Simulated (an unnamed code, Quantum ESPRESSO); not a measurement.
# Fe: work function by face, part 6 of 7

Which face of Fe holds its electrons most tightly, and does packing explain the order?

Quantum ESPRESSO 7.5; plane-wave DFT, PBE, GBRV ultrasoft pseudopotentials; geometry and cross-check by the unnamed code with PAW datasets.

So far. Step 11 (Electrostatic potential of (100)): On (100) the work function under LDA lies +0.37 eV from PBE's. Step 12 (Relaxation with the unnamed code of (111)): The relaxation lowers the energy by 25 meV an atom. Held were the atoms numbered 3, 4, 5, 6 and 7; the forces quoted are those on the free ones.

### Step 13. Self-consistent run of (111), PBE

Level of this step: plane-wave DFT, PBE, GBRV ultrasoft pseudopotentials (Quantum ESPRESSO 7.5).

111.pbe.in reads:

```
&control
  prefix = '111.pbe'
  outdir = './out'
  pseudo_dir = './pseudo'
  calculation = 'scf'
  tprnfor = .true.
/
&system
  ibrav = 0
  nat = 9
  ntyp = 1
  ecutwfc = 40
  ecutrho = 200
  occupations = 'smearing'
  smearing = 'mv'
  degauss = 0.02
  nspin = 2
  starting_magnetization(1) = 0.42
/
&electrons
  conv_thr = 1e-07
  mixing_beta = 0.4
  electron_maxstep = 120
  mixing_mode = 'local-TF'
/
ATOMIC_SPECIES
  Fe  55.8450  fe_pbe_v1.5.uspp.F.UPF
CELL_PARAMETERS angstrom
  4.05879292400894 0.00000000000000 0.00000000000000
  2.02939646200447 3.51501778089226 0.00000000000000
  0.00000000000000 0.00000000000000 22.62798109030000
ATOMIC_POSITIONS crystal
  Fe  0.333333333333 0.333333333333 0.361419821889
  Fe  0.666666666667 0.666666666667 0.394907192128
  Fe  0.000000000000 0.000000000000 0.426772288400
  Fe  0.333333333333 0.333333333333 0.463386144200
  Fe  0.666666666667 0.666666666667 0.500000000000
  Fe  0.000000000000 0.000000000000 0.536613855800
  Fe  0.333333333333 0.333333333333 0.573227711600
  Fe  0.666666666667 0.666666666667 0.605092879182
  Fe  0.000000000000 -0.000000000000 0.638580213821
K_POINTS automatic
  12 12 1 0 0 0
```

Started as:

```
$ OMP_NUM_THREADS=1 mpirun -n 4 pw.x -nk 4 -in 111.pbe.in > 111.pbe.out
```

The program printed:

```text
[banner, memory and clock lines left out]
Program PWSCF v.7.5 starts

          URL

     Message from routine setup:
     using ibrav=0 with symmetry is DISCOURAGED, use correct ibrav instead

     G-vector sticks info

     bravais-lattice index     =            0
     lattice parameter (alat)  =       7.6700  a.u.
     unit-cell volume          =    2178.5465 (a.u.)^3
     number of atoms/cell      =            9
     number of atomic types    =            1
     number of electrons       =       144.00
     number of Kohn-Sham states=           86
     kinetic-energy cutoff     =      40.0000  Ry
     charge density cutoff     =     200.0000  Ry
     scf convergence threshold =      1.0E-07
     mixing beta               =       0.4000
     number of iterations used =            8  local-TF  mixing
     Exchange-correlation=  SLA  PW   PBX  PBC
                           (   1   4   3   4   0   0   0)

     celldm(1)=   7.670007  celldm(2)=   0.000000  celldm(3)=   0.000000
     celldm(4)=   0.000000  celldm(5)=   0.000000  celldm(6)=   0.000000

     crystal axes: (cart. coord. in units of alat)
               a(1) = (   1.000000   0.000000   0.000000 )
               a(2) = (   0.500000   0.866025   0.000000 )
               a(3) = (   0.000000   0.000000   5.575052 )

     reciprocal axes: (cart. coord. in units 2 pi/alat)
               b(1) = (  1.000000 -0.577350  0.000000 )
               b(2) = (  0.000000  1.154701  0.000000 )
               b(3) = (  0.000000  0.000000  0.179371 )

     PseudoPot. # 1 for Fe read from file:
     ./pseudo/fe_pbe_v1.5.uspp.F.UPF
     Pseudo is Ultrasoft + core correction, Zval = 16.0
     Generated by new atomic code, or converted to UPF format
     Using radial grid of  861 points,  6 beta functions with:
                l(1) =   0
                l(2) =   0
                l(3) =   1
                l(4) =   1
                l(5) =   2
                l(6) =   2
     Q(r) pseudized with  8 coefficients,  rinner =    1.000   1.000   1.000
                                                       1.000   1.000

     atomic species   valence    mass     pseudopotential
     Fe               16.00    55.84500     Fe( 1.00)

     Starting magnetic structure
     atomic species   magnetization
     Fe              0.420

     12 Sym. Ops., with inversion, found ( 6 have fractional translation)

   Cartesian axes

     site n.     atom                  positions (alat units)
         1        Fe     tau(   1) = (   0.5000000   0.2886751   2.0149343  )
         2        Fe     tau(   2) = (   1.0000000   0.5773503   2.2016281  )
         3        Fe     tau(   3) = (   0.0000000   0.0000000   2.3792776  )
         4        Fe     tau(   4) = (   0.5000000   0.2886751   2.5834018  )
         5        Fe     tau(   5) = (   1.0000000   0.5773503   2.7875259  )
         6        Fe     tau(   6) = (   0.0000000   0.0000000   2.9916501  )
         7        Fe     tau(   7) = (   0.5000000   0.2886751   3.1957742  )
         8        Fe     tau(   8) = (   1.0000000   0.5773503   3.3734242  )
         9        Fe     tau(   9) = (   0.0000000   0.0000000   3.5601178  )

     number of k points=    19  Marzari-Vanderbilt smearing, width (Ry)=  0.0200
                       cart. coord. in units 2pi/alat
        k(    1) = (   0.0000000   0.0000000   0.0000000), wk =   0.0069444
        k(    2) = (   0.0000000   0.0962250   0.0000000), wk =   0.0416667
        k(    3) = (   0.0000000   0.1924501   0.0000000), wk =   0.0416667
        k(    4) = (   0.0000000   0.2886751   0.0000000), wk =   0.0416667
        k(    5) = (   0.0000000   0.3849002   0.0000000), wk =   0.0416667
        k(    6) = (   0.0000000   0.4811252   0.0000000), wk =   0.0416667
        k(    7) = (   0.0000000  -0.5773503   0.0000000), wk =   0.0208333
        k(    8) = (   0.0833333   0.1443376   0.0000000), wk =   0.0416667
        k(    9) = (   0.0833333   0.2405626   0.0000000), wk =   0.0833333
        k(   10) = (   0.0833333   0.3367877   0.0000000), wk =   0.0833333
        k(   11) = (   0.0833333   0.4330127   0.0000000), wk =   0.0833333
        k(   12) = (   0.0833333  -0.6254628   0.0000000), wk =   0.0833333
        k(   13) = (   0.1666667   0.2886751   0.0000000), wk =   0.0416667
        k(   14) = (   0.1666667   0.3849002   0.0000000), wk =   0.0833333
        k(   15) = (   0.1666667  -0.6735753   0.0000000), wk =   0.0833333
        k(   16) = (   0.1666667  -0.5773503   0.0000000), wk =   0.0416667
        k(   17) = (   0.2500000  -0.7216878   0.0000000), wk =   0.0416667
        k(   18) = (   0.2500000  -0.6254628   0.0000000), wk =   0.0833333
        k(   19) = (   0.3333333  -0.5773503   0.0000000), wk =   0.0138889

     Dense  grid:   104113 G-vectors     FFT dimensions: (  36,  36, 200)

     Smooth grid:    74633 G-vectors     FFT dimensions: (  36,  36, 180)

     Check: negative core charge=   -0.000031
     Generating pointlists ...
     new r_m :   0.2345 (alat units)  1.7986 (a.u.) for type    1

     Initial potential from superposition of free atoms

     starting charge     134.9999, renormalised to     144.0000

     negative rho (up, down):  6.297E-04 2.572E-04
     Starting wfcs are  117 randomized atomic wfcs

     Self-consistent Calculation

     iteration #  1     ecut=    40.00 Ry     beta= 0.40
     Davidson diagonalization with overlap
     ethr =  1.00E-02,  avg # of iterations =  4.6

     negative rho (up, down):  8.104E-02 6.506E-05

     total energy              =   -2250.82155277 Ry
     estimated scf accuracy    <      27.49858568 Ry

     total magnetization       =    27.70 Bohr mag/cell
     absolute magnetization    =    29.29 Bohr mag/cell

     iteration #  2     ecut=    40.00 Ry     beta= 0.40
     Davidson diagonalization with overlap
     ethr =  1.00E-02,  avg # of iterations =  2.2

     negative rho (up, down):  2.518E-02 1.749E-02

     total energy              =   -2250.96799675 Ry
     estimated scf accuracy    <       5.73417113 Ry

     total magnetization       =    27.22 Bohr mag/cell
     absolute magnetization    =    27.79 Bohr mag/cell

     iteration #  3     ecut=    40.00 Ry     beta= 0.40
     Davidson diagonalization with overlap
     ethr =  3.98E-03,  avg # of iterations =  4.7

     negative rho (up, down):  1.469E-02 6.776E-04

     total energy              =   -2252.55384267 Ry
     estimated scf accuracy    <       1.28774516 Ry

     total magnetization       =    24.88 Bohr mag/cell
[...]
4.0607   4.1185   4.4503   4.5209   4.7449   4.7710   4.8379   4.8860
     4.9264   4.9480   5.0062   5.0459   5.1478   5.2365   5.3834   5.4034
     5.4440   5.4732   5.6597   5.7276   5.7867   5.9464

          k = 0.1667 0.2887 0.0000 (  9300 PWs)   bands (ev):

   -81.8313 -81.8215 -81.7625 -81.7623 -81.7059 -81.7035 -81.6864 -81.6707
   -81.6528 -48.1024 -48.0941 -48.0908 -48.0738 -48.0529 -48.0303 -47.9815
   -47.9564 -47.9311 -47.9079 -47.9051 -47.8927 -47.8839 -47.8685 -47.8496
   -47.8476 -47.8384 -47.8007 -47.7750 -47.7439 -47.7291 -47.7278 -47.7142
   -47.7118 -47.7084 -47.7057 -47.6515  -3.4160  -1.9664  -0.1574   0.3690
     0.4539   0.7124   0.9246   0.9386   1.0645   1.5307   1.6850   1.7830
     1.8906   1.9803   2.0354   2.0775   2.3086   2.4896   2.6188   2.7282
     2.7468   2.8422   3.0101   3.0464   3.5142   3.5287   3.6894   4.0556
     4.1428   4.3162   4.4218   4.4346   4.5142   4.6279   4.6817   4.7735
     4.7960   5.0372   5.0522   5.1148   5.1450   5.2933   5.3057   5.3798
     5.3864   5.4409   5.5666   5.7451   5.8311   6.9968

          k = 0.1667 0.3849 0.0000 (  9311 PWs)   bands (ev):

   -81.8266 -81.8191 -81.7642 -81.7630 -81.7037 -81.7003 -81.6888 -81.6754
   -81.6561 -48.1124 -48.1054 -48.0908 -48.0812 -48.0538 -48.0238 -47.9743
   -47.9643 -47.9333 -47.9046 -47.9028 -47.8871 -47.8686 -47.8615 -47.8498
   -47.8462 -47.8309 -47.8149 -47.7689 -47.7491 -47.7367 -47.7335 -47.7140
   -47.7099 -47.7061 -47.7033 -47.6491  -2.8406  -1.4740  -0.0478   0.0685
     0.1420   0.6173   0.8507   0.9526   1.1669   1.6758   1.7475   1.8864
     1.9489   2.0616   2.1092   2.1361   2.3259   2.5416   2.6441   2.6723
     2.6887   2.8587   2.9735   3.0956   3.4768   3.6022   3.6348   3.9730
     4.0766   4.2367   4.3455   4.4230   4.5184   4.6218   4.6468   4.7579
     4.8224   4.9260   4.9540   5.0726   5.0955   5.2840   5.3546   5.4203
     5.4638   5.5195   5.5911   5.7528   6.1384   6.3075

          k = 0.1667-0.6736 0.0000 (  9309 PWs)   bands (ev):

   -81.8226 -81.8177 -81.7656 -81.7634 -81.7021 -81.6968 -81.6903 -81.6800
   -81.6588 -48.1196 -48.1146 -48.0909 -48.0875 -48.0397 -48.0161 -47.9769
   -47.9620 -47.9381 -47.9243 -47.9056 -47.8854 -47.8670 -47.8550 -47.8466
   -47.8395 -47.8159 -47.8065 -47.7771 -47.7531 -47.7476 -47.7350 -47.7131
   -47.7077 -47.7059 -47.6995 -47.6469  -2.1552  -0.9194  -0.6708  -0.0499
     0.0992   0.4616   0.8265   0.9864   1.2823   1.7195   1.9159   1.9308
     2.0539   2.1150   2.2166   2.2449   2.3675   2.4852   2.5148   2.6042
     2.6901   2.7892   3.0294   3.1109   3.2671   3.5624   3.6482   3.7987
     3.9927   4.1742   4.4066   4.5472   4.5731   4.6292   4.7134   4.7882
     4.8570   4.8712   4.9479   4.9986   5.0507   5.2435   5.4281   5.4983
     5.5415   5.5656   5.6855   5.7465   5.8965   5.9482

          k = 0.1667-0.5774 0.0000 (  9300 PWs)   bands (ev):

   -81.8208 -81.8174 -81.7660 -81.7636 -81.7016 -81.6950 -81.6906 -81.6823
   -81.6598 -48.1221 -48.1179 -48.0913 -48.0902 -48.0277 -48.0120 -47.9806
   -47.9651 -47.9387 -47.9296 -47.9125 -47.8881 -47.8687 -47.8558 -47.8379
   -47.8299 -47.8128 -47.7979 -47.7855 -47.7575 -47.7521 -47.7341 -47.7126
   -47.7068 -47.7060 -47.6981 -47.6459  -1.4197  -1.4018  -0.4263  -0.2786
    -0.0844   0.4827   0.8244   1.0058   1.3220   1.7369   1.9285   2.0446
     2.0593   2.2503   2.2610   2.2888   2.3673   2.3833   2.4934   2.6073
     2.6120   2.7454   2.9408   3.1957   3.2266   3.5910   3.5988   3.6519
     4.0057   4.1626   4.3888   4.5586   4.6530   4.6764   4.7164   4.8368
     4.8677   4.8688   4.9099   5.0092   5.1011   5.3034   5.3349   5.4703
     5.5696   5.5894   5.6496   5.6786   5.8651   5.8674

          k = 0.2500-0.7217 0.0000 (  9314 PWs)   bands (ev):

   -81.8227 -81.8177 -81.7650 -81.7637 -81.7022 -81.6968 -81.6903 -81.6800
   -81.6587 -48.1176 -48.1059 -48.0884 -48.0862 -48.0543 -48.0197 -47.9735
   -47.9631 -47.9491 -47.9247 -47.9006 -47.8726 -47.8662 -47.8628 -47.8457
   -47.8366 -47.8236 -47.8072 -47.7629 -47.7599 -47.7424 -47.7373 -47.7144
   -47.7129 -47.7017 -47.7012 -47.6467  -2.2332  -0.9704  -0.2985  -0.2773
     0.2626   0.5394   0.6307   1.0040   1.1796   1.7819   1.8324   1.9571
     2.0599   2.1714   2.1741   2.2849   2.3798   2.5242   2.5538   2.6085
     2.7044   2.8076   2.9924   3.0013   3.2832   3.5323   3.7007   3.8729
     3.9289   4.2709   4.3282   4.4304   4.5451   4.6439   4.6460   4.6709
     4.8074   4.8586   4.9054   4.9847   5.0711   5.3093   5.4273   5.4536
     5.5751   5.5975   5.7690   5.8424   5.8589   5.9132

          k = 0.2500-0.6255 0.0000 (  9296 PWs)   bands (ev):

   -81.8199 -81.8174 -81.7654 -81.7641 -81.7016 -81.6935 -81.6909 -81.6841
   -81.6604 -48.1201 -48.1112 -48.0886 -48.0834 -48.0407 -48.0183 -47.9807
   -47.9727 -47.9480 -47.9343 -47.9175 -47.8720 -47.8658 -47.8483 -47.8400
   -47.8320 -47.8113 -47.7952 -47.7791 -47.7558 -47.7521 -47.7382 -47.7144
   -47.7141 -47.7008 -47.6981 -47.6450  -1.5568  -0.8834  -0.4792  -0.3685
     0.0828   0.4893   0.6031   1.0273   1.1468   1.8442   1.9628   2.0209
     2.1466   2.2158   2.2714   2.3336   2.4321   2.4354   2.4627   2.6133
     2.7609   2.7933   2.8337   3.0721   3.1701   3.3788   3.5741   3.8200
     4.0281   4.2635   4.3271   4.4113   4.5024   4.5973   4.6305   4.7229
     4.8108   4.8333   4.8671   4.9519   5.1697   5.3105   5.4049   5.4352
     5.5150   5.6489   5.7113   5.7365   5.8034   6.1136

          k = 0.3333-0.5774 0.0000 (  9282 PWs)   bands (ev):

   -81.8182 -81.8180 -81.7649 -81.7648 -81.7015 -81.6910 -81.6909 -81.6869
   -81.6610 -48.1167 -48.1166 -48.0882 -48.0722 -48.0327 -48.0327 -47.9828
   -47.9827 -47.9366 -47.9366 -47.9351 -47.8739 -47.8483 -47.8482 -47.8389
   -47.8352 -47.8042 -47.7877 -47.7876 -47.7541 -47.7477 -47.7476 -47.7156
   -47.7155 -47.6982 -47.6982 -47.6443  -0.9597  -0.9597  -0.9378   0.0152
     0.0153   0.1769   0.6915   1.0450   1.0451   1.9416   1.9417   2.1515
     2.1515   2.1667   2.2747   2.4015   2.4015   2.4365   2.5204   2.6387
     2.6387   2.9345   2.9345   3.0082   3.0082   3.2362   3.4647   3.9282
     4.1341   4.3224   4.3224   4.3508   4.3509   4.5404   4.6152   4.6152
     4.8163   4.8166   4.8166   4.9689   5.3068   5.3068   5.3384   5.3870
     5.3870   5.7659   5.7659   5.8459   6.0060   6.0060

     the Fermi energy is     3.2262 ev

!    total energy              =   -2252.76728596 Ry
     estimated scf accuracy    <       0.00000008 Ry
     smearing contrib. (-TS)   =       0.00923791 Ry
     internal energy E=F+TS    =   -2252.77652387 Ry

     The total energy is F=E-TS. E is the sum of the following terms:
     one-electron contribution =  -18093.20273086 Ry
     hartree contribution      =    9054.45846363 Ry
     xc contribution           =    -263.01462704 Ry
     ewald contribution        =    7048.98237040 Ry

     total magnetization       =    23.71 Bohr mag/cell
     absolute magnetization    =    24.71 Bohr mag/cell

     convergence has been achieved in  23 iterations

     negative rho (up, down):  8.154E-04 2.033E-03

     Forces acting on atoms (cartesian axes, Ry/au):

     atom    1 type  1   force =     0.00000000    0.00000000   -0.00296059
     atom    2 type  1   force =    -0.00000000    0.00000000   -0.00263427
     atom    3 type  1   force =     0.00000000   -0.00000000   -0.02141393
     atom    4 type  1   force =     0.00000000   -0.00000000    0.01088750
     atom    5 type  1   force =     0.00000000   -0.00000000    0.00000000
     atom    6 type  1   force =    -0.00000000    0.00000000   -0.01088750
     atom    7 type  1   force =     0.00000000    0.00000000    0.02141393
     atom    8 type  1   force =     0.00000000    0.00000000    0.00263427
     atom    9 type  1   force =     0.00000000    0.00000000    0.00296059

     Total force =     0.034432     Total SCF correction =     0.002176

     XML data file, charge density, pseudopotentials, collected wavefunctions

```

Numbers from this step:

| Quantity | Value |
| --- | --- |
| free energy | -30650.4604 eV |
| Fermi energy | 3.226 eV |
| magnetization | 23.71 μB |
| absolute magnetization | 24.71 μB |

### Step 14. Potential by pp.x of (111)

111.pbe.pot.in reads:

```
&inputpp
  prefix = '111.pbe'
  outdir = './out'
  filplot = '111.pbe.pot.dat'
  plot_num = 11
/
```

Started as:

```
$ OMP_NUM_THREADS=1 mpirun -n 4 pp.x -in 111.pbe.pot.in > 111.pbe.pot.out
```

The program printed:

```text
[banner, memory and clock lines left out]
Program POST-PROC v.7.5 starts

          URL

     ./out/111.pbe.save/

     IMPORTANT: XC functional enforced from input :
     Exchange-correlation= PBE
                           (   1   4   3   4   0   0   0)
     Any further DFT definition will be discarded
     Please, verify this is what you really want

     Check: negative core charge=   -0.000031

     negative rho (up, down):  8.154E-04 2.033E-03

     Calling punch_plot, plot_num =  11
     Writing data to file  111.pbe.pot.dat
     Message from routine chdens:
     namelist plot not found or invalid, exiting
```

Read from the output:

- work function of the upper face: 3.890 eV
- upper vacuum line continued to the top atoms, over the Fermi level: 3.889 eV
- work function of the lower face: 3.890 eV
- slope of the potential below: -2.11e-4 eV/Å
- lower vacuum line continued to the bottom atoms, over the Fermi level: 3.889 eV

Electrostatic potential energy of an electron; zero at the Fermi level. Table of potential energy, planar mean by z:

z (Å), potential energy, planar mean (eV) and a bar from the least value:
```
        0        3.9 ##############################
        1        3.9 ##############################
        2        3.9 ##############################
        3        3.9 ##############################
        4        3.9 ##############################
        5        3.9 ##############################
        6        3.8 ##############################
        7        2.7 ############################
        8       -8.3 ########
        9      -12.8 
       10      -11.1 ###
       11      -10.9 ####
       12      -11.3 ###
       13      -12.4 #
       14      -12.2 #
       15       -1.9 ####################
       16        3.4 #############################
       17        3.8 ##############################
       18        3.9 ##############################
       19        3.9 ##############################
       20        3.9 ##############################
       21        3.9 ##############################
       22        3.9 ##############################
```

(Part 6 of 7 ends here.)

[Logs are printed without paths, hosts, clocks, repeated set-up lines and the standing remarks that a program may print on its own settings, such as how far it seeks lower states.]

[Hosts, paths, dates, database ids (printed as entryN), source tags and the programs' standing remarks are cut or masked in the printed files.]

[Maps of the electrostatic potential energy from the unnamed code leave out the sawtooth potential of an applied field or a dipole correction, so their vacuum need not be flat; planar profiles and work functions include it.]
